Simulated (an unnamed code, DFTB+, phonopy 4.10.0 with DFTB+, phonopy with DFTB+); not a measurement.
# NaGeCl3 (Pm-3m): cheap methods against DFT phonons, part 4 of 4

Wanted: phonons of NaGeCl3 (Pm-3m) from tight binding beside DFT.

unnamed code; DFT LDA, scalar-relativistic, plane waves, PAW (first level; the others are named where they enter).

So far, highest frequency (cm⁻¹): step 6 (reference phonons by linear response, LDA) 281; step 8 (from forces to phonons, DFTB+ GFN1-xTB) 290; step 12 (force constants by phonopy, DFTB+ GFN1-xTB (own cell)) 425.

The structure was built from a prototype and need not be the compound's stable phase.

## (15) From forces to phonons, DFTB+ GFN2-xTB

Level of this step: GFN2-xTB tight binding, periodic (phonopy 4.10.0 with DFTB+).

Contents of phonons.py:

```python
import numpy as np
import phonopy

ph = phonopy.load('phonopy_disp.yaml', produce_fc=False, is_nac=False)
f = np.load('forces.npy')
ph.forces = f - f.mean(axis=1, keepdims=True)
ph.produce_force_constants()
ph.symmetrize_force_constants()
ph.run_mesh([2, 2, 2], is_gamma_center=True)
m = ph.get_mesh_dict()
for q, w, x in zip(m['qpoints'], m['weights'], m['frequencies']):
    print('q', np.round(q, 4), 'weight', w, 'THz', np.round(x, 3))
ph.run_mesh([15, 15, 15], is_gamma_center=True)
ph.run_thermal_properties(temperatures=[100, 300], cutoff_frequency=0.05)
for t, F, S, C in zip(*ph.thermal_properties.thermal_properties):
    print(f'T {t:.0f} K  F {F:.3f} kJ/mol  S {S:.3f} J/K/mol  Cv {C:.3f} J/K/mol')
```

Run with:

```sh
$ python phonons.py
```

Output:

```text
<dir> DeprecationWarning: get_mesh_dict() is deprecated. Use the mesh property to access the Mesh result object; its qpoints, weights, frequencies, eigenvectors, and group_velocities attributes replace the dict keys.
  m = ph.get_mesh_dict()
q [0. 0. 0.] weight 1 THz [-2.172 -2.172 -2.172 -1.205 -1.205 -1.205 -0.    -0.     0.     3.606
  3.606  3.606  6.544  6.544  6.544]
q [-0.5  0.   0. ] weight 3 THz [-4.34  -4.046 -2.121 -1.633 -1.633 -1.363 -1.363  0.749  0.749  1.687
  1.687  4.65   4.65   4.809  8.436]
q [-0.5 -0.5  0. ] weight 3 THz [-4.719 -4.719 -4.355 -3.181 -1.991 -1.991 -1.192 -1.192 -0.882  2.401
  4.626  4.883  4.883  7.189  9.443]
q [-0.5 -0.5 -0.5] weight 1 THz [-4.577 -4.577 -4.577 -3.148 -3.148 -3.148 -0.617 -0.617 -0.617  4.321
  4.321  4.321  7.186  7.186 10.366]
T 100 K  F 4.998 kJ/mol  S 29.694 J/K/mol  Cv 35.334 J/K/mol
T 300 K  F -6.519 kJ/mol  S 79.325 J/K/mol  Cv 51.335 J/K/mol
```

Worked out from the results:

```
share of modes beyond 3i cm⁻¹ on the dense interpolated mesh       : 0.5616
lowest frequency on the path                                       : -157.4 cm⁻¹
highest optical zone-centre mode (no LO-TO term)                   : 218.3 cm⁻¹
lowest optical zone-centre mode                                    : -72.46 cm⁻¹
lowest mode on the q mesh (acoustic ones at the zone centre apart) : -157.4 cm⁻¹
```

No LO-TO term; unit eigenvectors of the mass-weighted matrix. The modes at Γ (shares of kinetic energy by element, %) (negative means imaginary):

| mode | frequency (cm⁻¹) | symmetry | Na % | Ge % | Cl % |
| --- | --- | --- | --- | --- | --- |
| 1 | -72.5 | T1u | 5 | 12 | 84 |
| 2 | -72.5 | T1u | 5 | 12 | 84 |
| 3 | -72.5 | T1u | 5 | 12 | 84 |
| 4 | -40.2 | T2u | 0 | 0 | 100 |
| 5 | -40.2 | T2u | 0 | 0 | 100 |
| 6 | -40.2 | T2u | 0 | 0 | 100 |
| 7 | 0.0 | T1u | 11 | 36 | 53 |
| 8 | 0.0 | T1u | 11 | 36 | 53 |
| 9 | 0.0 | T1u | 11 | 36 | 53 |
| 10 | 120.3 | T1u | 79 | 20 | 1 |
| 11 | 120.3 | T1u | 79 | 20 | 1 |
| 12 | 120.3 | T1u | 79 | 20 | 1 |
| 13 | 218.3 | T1u | 5 | 32 | 63 |
| 14 | 218.3 | T1u | 5 | 32 | 63 |
| 15 | 218.3 | T1u | 5 | 32 | 63 |

Displacements in mode 3 (-72.5 cm⁻¹), the largest set to 1:
```
Na1  0.01 -0.01 -0.48
Ge2  0.01 -0.01 -0.43
Cl3 -0.02  0.02 -0.81
Cl4 -0.02 -0.01  1.00
Cl5  0.01  0.02  1.00
```

Displacements in mode 10 (120.3 cm⁻¹), the largest set to 1:
```
Na1  0.02  1.00  0.55
Ge2 -0.01 -0.28 -0.16
Cl3  0.00  0.00 -0.04
Cl4  0.00 -0.07  0.00
Cl5  0.00  0.00  0.00
```

Frequencies (cm⁻¹) at each irreducible wavevector; negative means imaginary. Frequencies by wavevector:

| q (fractions) | star | mode 1 | mode 2 | mode 3 | mode 4 | mode 13 | mode 14 | mode 15 |
| --- | --- | --- | --- | --- | --- | --- | --- | --- |
| 0 0 0 | 1 | -72.46 | -72.46 | -72.46 | -40.18 | 218.3 | 218.3 | 218.3 |
| -0.5 0 0 | 3 | -144.8 | -135 | -70.75 | -54.46 | 155.1 | 160.4 | 281.4 |
| -0.5 -0.5 0 | 3 | -157.4 | -157.4 | -145.3 | -106.1 | 162.9 | 239.8 | 315 |
| -0.5 -0.5 -0.5 | 1 | -152.7 | -152.7 | -152.7 | -105 | 239.7 | 239.7 | 345.8 |

The thermal lines of the log leave the imaginary modes out and are not taken as results.

The highest mode goes from 281 cm⁻¹ in the first level to 346 cm⁻¹ in the same cell, which was relaxed with LDA and not with GFN2-xTB.

## (16) Side by side: unnamed-code LDA and DFTB+ GFN2-xTB

Modes are paired by rank here, not by symmetry.

Worked out from the results:

| Item | Value |
| --- | --- |
| root-mean-square difference | 75.99 cm⁻¹ |
| largest difference | 143.2 cm⁻¹ |

The 12 of 57 modes that differ most. Frequencies side by side:

| q (reciprocal lattice) | mode | unnamed-code LDA (cm⁻¹) | DFTB+ GFN2-xTB (cm⁻¹) |
| --- | --- | --- | --- |
| 0 0 0 | 10 | 5.26 | 120.3 |
| 0 0 0 | 11 | 5.26 | 120.3 |
| 0 0 0 | 12 | 5.26 | 120.3 |
| 0 0 0 | 13 | 77.3 | 218.3 |
| 0 0 0 | 14 | 77.3 | 218.3 |
| 0 0 0 | 15 | 77.3 | 218.3 |
| 0 -0.5 -0.5 | 5 | 51.51 | -66.4 |
| 0 -0.5 -0.5 | 6 | 51.51 | -66.4 |
| 0 -0.5 -0.5 | 8 | 73.74 | -39.76 |
| -0.5 -0.5 -0.5 | 7 | 122.6 | -20.57 |
| -0.5 -0.5 -0.5 | 8 | 122.6 | -20.57 |
| -0.5 -0.5 -0.5 | 9 | 122.6 | -20.57 |

Differences on the mesh leave out the acoustic modes at Γ and count each listed wavevector once.

The largest difference on the solved modes is 143.2 cm⁻¹, 51 % of the first level's highest frequency, between 123 and 21i cm⁻¹ as paired by rank.

## (17) The ladder

Results are set side by side.

The reference's highest value is that of its solved modes. Ladder, by row:

| level | volume (Å³/atom) | highest (cm⁻¹) | mean of the real modes (cm⁻¹) | deepest imaginary point, path included (cm⁻¹; 0: none) | zero-point energy (eV/cell) | CPU time (s) |
| --- | --- | --- | --- | --- | --- | --- |
| unnamed-code LDA | 25.87 | 280.9 | 124.8 | -101.4 | – | 173.2 |
| DFTB+ GFN1-xTB | 25.87 | 289.6 | 109.7 | -221.8 | – | – |
| DFTB+ GFN1-xTB (own cell) | 23.22 | 425.4 | 214.2 | -134.2 | – | – |
| DFTB+ GFN2-xTB | 25.87 | 345.8 | 159.6 | -157.4 | – | – |

The highest mode spans 280.9 to 425.4 cm⁻¹ over the rows.

## (18) Summary of results

| Quantity | Value |
| --- | --- |
| space group after relaxation | Pm-3m |
| volume per atom | 25.9 Å³ |
| gap on the k-mesh | 0.122 eV |
| highest optical zone-centre mode (no LO-TO term) (first level) | 77.3 cm⁻¹ |
| lowest mode on the q mesh (acoustic ones at the zone centre apart) (first level) | -101.4 cm⁻¹ |
| highest frequency, unnamed-code LDA | 280.9 cm⁻¹ |
| highest frequency, DFTB+ GFN1-xTB | 289.6 cm⁻¹ |
| highest frequency, DFTB+ GFN1-xTB (own cell) | 425.4 cm⁻¹ |
| highest frequency, DFTB+ GFN2-xTB | 345.8 cm⁻¹ |

**Reading.** In the first level's cell, DFTB+ GFN2-xTB misses unnamed-code LDA by 27 %, and DFTB+ GFN1-xTB, the farthest, misses it by 41 % of its highest frequency (root mean square). Each in its own relaxed cell, DFTB+ GFN1-xTB misses unnamed-code LDA by 53 % of its highest frequency (root mean square). With unnamed-code LDA, NaGeCl3 is unstable, with a mode at 101i cm⁻¹, and its spectrum reaches 281 cm⁻¹. Imaginary modes count as negative numbers here; near zero a small change of the force constants moves a frequency far, so these shares overstate differences in soft modes and another measure could rank the levels otherwise. Where modes are paired by rank, a crossing of modes can hide larger changes than these shares show. No LO-TO term was added to the displaced-cell results, so polar modes near Γ lack their splitting. Fitted and semiempirical models are trusted only near the systems that they were fitted to. These are harmonic frequencies at zero temperature: anharmonic shifts and linewidths and thermal expansion are left out. The structure is a hypothetical one, built on a prototype.

Wall times in the study that this comes from, which may hold more runs than are used here (NaGeCl3), all on 2 threads of AMD EPYC 9R45 (Zen 5), shared host:

| program | run | level | atoms | k-mesh | cutoff | q-mesh | supercell | runs | wall time |
| --- | --- | --- | --- | --- | --- | --- | --- | --- | --- |
| unnamed code | SCF | LDA | 5 | 4×4×4 | 420 eV | – | – | 1 | 0.36 s |
| unnamed code | cell relaxation | LDA | 5 | 4×4×4 | 420 eV | – | – | 1 | 2.7 s |
| unnamed code | cell relaxation | LDA | 5 | 6×6×6 | 420 eV | – | – | 2 | 2.1 to 2.6 s each |
| unnamed code | DFPT phonons | LDA | 5 | 6×6×6 | 420 eV | 2×2×2 | – | 1 | 88 s |

[Host names and launcher messages were left out of these logs when they were recorded.]

[Logs are printed without paths, hosts, clocks, repeated set-up lines and the standing remarks that a program may print on its own settings, such as how far it seeks lower states.]

[Hosts, paths, dates, database ids (printed as entryN), source tags and the programs' standing remarks are cut or masked in the printed files.]
